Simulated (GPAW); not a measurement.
# Screening of a field by H/Ni(111), part 2 of 3

Wanted: the out-of-plane polarisability of H/Ni(111).

GPAW 26.7.0; GPAW, PAW setups; slab in vacuum, relaxation (the session's first sound run).

So far, dipole along the normal (e·Å): step 2 (relaxing the atoms) 0.00224; step 3 (plane waves, PBE) 0.00213.

## Step 4: Field on

A uniform field along the normal polarises the slab; the atoms stay fixed, so this is the electronic response alone.

run.py

```python
import json
import numpy as np
from ase import Atoms
from gpaw import GPAW, PW
from gpaw.external import ConstantElectricField

slab = Atoms(
    ['Ni', 'Ni', 'Ni', 'Ni', 'H'],
    positions=[
        [0.00000, 0.00000, 7.00000],
        [1.24451, 0.71852, 9.03227],
        [2.48902, 1.43703, 11.06928],
        [0.00000, 0.00000, 13.14642],
        [1.24451, 0.71852, 14.01992]],
    cell=[[2.48902, 0.0, 0.0], [1.24451, 2.15555, 0.0], [0.0, 0.0, 20.79234]],
    pbc=[True, True, False],
    magmoms=[0.7, 0.7, 0.7, 0.7, 0.0])

slab.calc = GPAW(mode=PW(500), xc='PBE', kpts={'size': (14, 14, 1), 'gamma': True},
                 occupations={'name': 'fermi-dirac', 'width': 0.1}, nbands='160%',
                 convergence={'density': 1e-05}, maxiter=200,
                 poissonsolver={'dipolelayer': 'xy'},
                 external=ConstantElectricField(-0.2, [0, 0, 1]),
                 symmetry={'tolerance': 1e-3}, txt='slab.txt')
result = {}
energy = slab.get_potential_energy()
fermi = slab.calc.get_fermi_level()
v = slab.calc.get_electrostatic_potential().mean((0, 1)) - fermi
n = slab.calc.get_pseudo_density().mean((0, 1))
L = slab.cell[2, 2]
z = np.arange(len(v)) * L / len(v)
low, high = slab.positions[:, 2].min(), slab.positions[:, 2].max()
below, above = np.interp([low - 4.8, high + 4.8], z, v)
slopes = [np.interp(x, z, np.gradient(v, z)) for x in (low - 4.8, high + 4.8)]
eps = np.array([[slab.calc.get_eigenvalues(k, s) for k in range(len(slab.calc.get_ibz_k_points()))]
                for s in range(slab.calc.get_number_of_spins())]) - fermi
top, bottom = eps[eps < 0].max(), eps[eps > 0].min()
dipole = slab.get_dipole_moment()[2]
print(f'energy {energy:.4f} eV, Fermi level {fermi:.4f} eV, dipole {dipole:.5f} e A')
print(f'potential 4.8 A off the faces, from the Fermi level: lower {below:.4f} eV, upper {above:.4f} eV')
print(f'slope of the potential there: lower {slopes[0]:.5f}, upper {slopes[1]:.5f} eV/A')
print(f'nearest levels on the mesh: {top:.4f} and {bottom:.4f} eV')
print('magnetic moment', round(slab.get_magnetic_moment(), 3))
result.update(energy=energy, fermi=fermi, dipole=dipole, below=below, above=above, slopes=slopes, edges=[top, bottom],
              z=z.tolist(), v=v.tolist(), n=n.tolist(), positions=slab.positions.tolist(),
              forces=slab.get_forces(apply_constraint=False).tolist(), moments=slab.get_magnetic_moments().tolist())
json.dump(result, open('result.json', 'w'))
```

Launch:

```sh
OMP_NUM_THREADS=1 OPENBLAS_NUM_THREADS=1 python run.py
```

The program printed:

```text
energy -31.7346 eV, Fermi level 0.4976 eV, dipole -0.05306 e A
potential 4.8 A off the faces, from the Fermi level: lower 4.1000 eV, upper 5.8888 eV
slope of the potential there: lower -0.00016, upper 0.00022 eV/A
nearest levels on the mesh: -0.0017 and 0.0051 eV
magnetic moment 2.002
```

Elapsed: 42 min, on 1 thread of Intel Xeon Platinum 8259CL at 2.50GHz (Skylake/Cascade Lake), shared host; peak memory 0.82 GiB.

This step gave:

```
dipole along the normal                                         : -0.05306 e·Å
levels nearest the Fermi level on the mesh                      : -0.001666, 0.005115 eV from the Fermi level
site moments                                                    : 0.7145, 0.7056, 0.6152, 0.09095, -0.001679 μB
sum of the site moments                                         : 2.124 μB
potential below the slab, the applied field's own ramp left out : 4.100 eV from the Fermi level
potential above the slab, the applied field's own ramp left out : 5.889 eV from the Fermi level
```

Electrostatic potential energy of an electron (without an applied field's), less the Fermi level, planar mean against z:

```
z (Å)  electrostatic potential energy of an electron (without an applied field's), less the Fermi level, planar mean (eV)
  0.0                                                                                                                4.99
  0.5                                                                                                                4.10
  1.0                                                                                                                4.10
  1.5                                                                                                                4.10
  2.0                                                                                                                4.10
  2.5                                                                                                                4.10
  3.0                                                                                                                4.10
  3.5                                                                                                                4.10
  4.0                                                                                                                4.08
  4.5                                                                                                                4.04
  5.0                                                                                                                3.87
  5.5                                                                                                                3.20
  6.0                                                                                                               0.697
  6.5                                                                                                               -8.25
  7.0                                                                                                               -19.4
  7.5                                                                                                               -8.10
  8.0                                                                                                              -0.812
  8.5                                                                                                               -7.25
  9.0                                                                                                               -19.0
  9.5                                                                                                               -8.79
 10.0                                                                                                              -0.484
 10.5                                                                                                               -5.77
 11.0                                                                                                               -18.3
 11.5                                                                                                               -9.41
 12.0                                                                                                              0.0211
 12.5                                                                                                               -3.48
 13.0                                                                                                               -17.0
 13.5                                                                                                               -12.0
 14.0                                                                                                               -3.30
 14.5                                                                                                                3.33
 15.0                                                                                                                5.33
 15.5                                                                                                                5.76
 16.0                                                                                                                5.86
 16.5                                                                                                                5.88
 17.0                                                                                                                5.89
 17.5                                                                                                                5.89
 18.0                                                                                                                5.89
 18.5                                                                                                                5.89
 19.0                                                                                                                5.89
 19.5                                                                                                                5.89
 20.0                                                                                                                5.89
 20.5                                                                                                                5.69
```

Force by atom:

```
atom  x (eV/Å)  y (eV/Å)  z (eV/Å)    size
 Ni1    0.0000    0.0001    0.0943  0.0943
 Ni2    0.0000    0.0000   -0.0895  0.0895
 Ni3    0.0000    0.0000    0.0063  0.0063
 Ni4    0.0000    0.0000    0.0021  0.0021
  H5    0.0000    0.0000   -0.0061  0.0061
```

The dipole is now -0.0531 e Å, against 0.0021 in the run without a field.

## Step 5: In a field

run.py, as its differences from that of step 4:

```diff
@@ -22,3 +22,3 @@
                  poissonsolver={'dipolelayer': 'xy'},
-                 external=ConstantElectricField(-0.2, [0, 0, 1]),
+                 external=ConstantElectricField(-0.1, [0, 0, 1]),
                  symmetry={'tolerance': 1e-3}, txt='slab.txt')
```

The program printed:

```text
energy -31.7307 eV, Fermi level 0.4780 eV, dipole -0.02557 e A
potential 4.8 A off the faces, from the Fermi level: lower 4.5979 eV, upper 5.4598 eV
slope of the potential there: lower -0.00019, upper 0.00021 eV/A
nearest levels on the mesh: -0.0016 and 0.0054 eV
magnetic moment 2.0
```

Elapsed: 71 min, on 1 thread; peak memory 0.79 GiB.

Numbers from this step:

- dipole along the normal: -0.02557 e·Å
- levels nearest the Fermi level on the mesh: -0.001571, 0.005380 eV from the Fermi level
- site moments: 0.7129, 0.7049, 0.6155, 0.09115, -0.001687 μB
- sum of the site moments: 2.123 μB
- potential below the slab, the applied field's own ramp left out: 4.598 eV from the Fermi level
- potential above the slab, the applied field's own ramp left out: 5.460 eV from the Fermi level

The electrostatic potential energy of an electron (without an applied field's), less the Fermi level, planar mean oscillates, so the rows of the table below give means over windows of 1 Å about each position, cut where the curve ends. Its maxima inside the range that stand out by 2 % of the span (Å: eV): 8.0: -0.557, 10.0: -0.391, 12.1: 0.225. Its minima: 7.0: -19.1, 9.0: -19.1, 11.1: -18.8, 13.2: -18.7.

Electrostatic potential energy of an electron (without an applied field's), less the Fermi level, planar mean against z; means over each step:

z (Å), electrostatic potential energy of an electron (without an applied field's), less the Fermi level, planar mean (eV) and a bar from the least value:
```
        0        4.8 #############################
        1        4.6 #############################
        2        4.6 #############################
        3        4.6 #############################
        4        4.6 #############################
        5        4.3 ############################
        6        0.1 ######################
        7      -14.6 
        8       -2.9 ##################
        9      -14.5 
       10       -2.7 ##################
       11      -14.1 #
       12       -2.3 ##################
       13      -13.6 #
       14       -3.6 ################
       15        4.7 #############################
       16        5.4 ##############################
       17        5.5 ##############################
       18        5.5 ##############################
       19        5.5 ##############################
       20        5.5 ##############################
```

Force by atom:

```
atom  x (eV/Å)  y (eV/Å)  z (eV/Å)    size
 Ni1    0.0000    0.0001    0.0937  0.0937
 Ni2    0.0000    0.0000   -0.0894  0.0894
 Ni3    0.0000    0.0000    0.0037  0.0037
 Ni4    0.0000    0.0000   -0.0009  0.0009
  H5    0.0000    0.0000   -0.0057  0.0057
```

The dipole is now -0.0256 e Å, against 0.0021 in the run without a field.

## Step 6: Field on

run.py, as its differences from that of step 5:

```diff
@@ -22,3 +22,3 @@
                  poissonsolver={'dipolelayer': 'xy'},
-                 external=ConstantElectricField(-0.1, [0, 0, 1]),
+                 external=ConstantElectricField(-0.05, [0, 0, 1]),
                  symmetry={'tolerance': 1e-3}, txt='slab.txt')
```

The program printed:

```text
energy -31.7297 eV, Fermi level 0.4675 eV, dipole -0.01192 e A
potential 4.8 A off the faces, from the Fermi level: lower 4.8465 eV, upper 5.2482 eV
slope of the potential there: lower -0.00032, upper 0.00028 eV/A
nearest levels on the mesh: -0.0014 and 0.0051 eV
magnetic moment 2.0
```

Elapsed: 55 min, on 1 thread; peak memory 0.8 GiB.

(Continued in part 3 of 3.)

[Logs are printed without paths, hosts, clocks, repeated set-up lines and the standing remarks that a program may print on its own settings, such as how far it seeks lower states.]

[Hosts, paths, dates, database ids (printed as entryN), source tags and the programs' standing remarks are cut or masked in the printed files.]
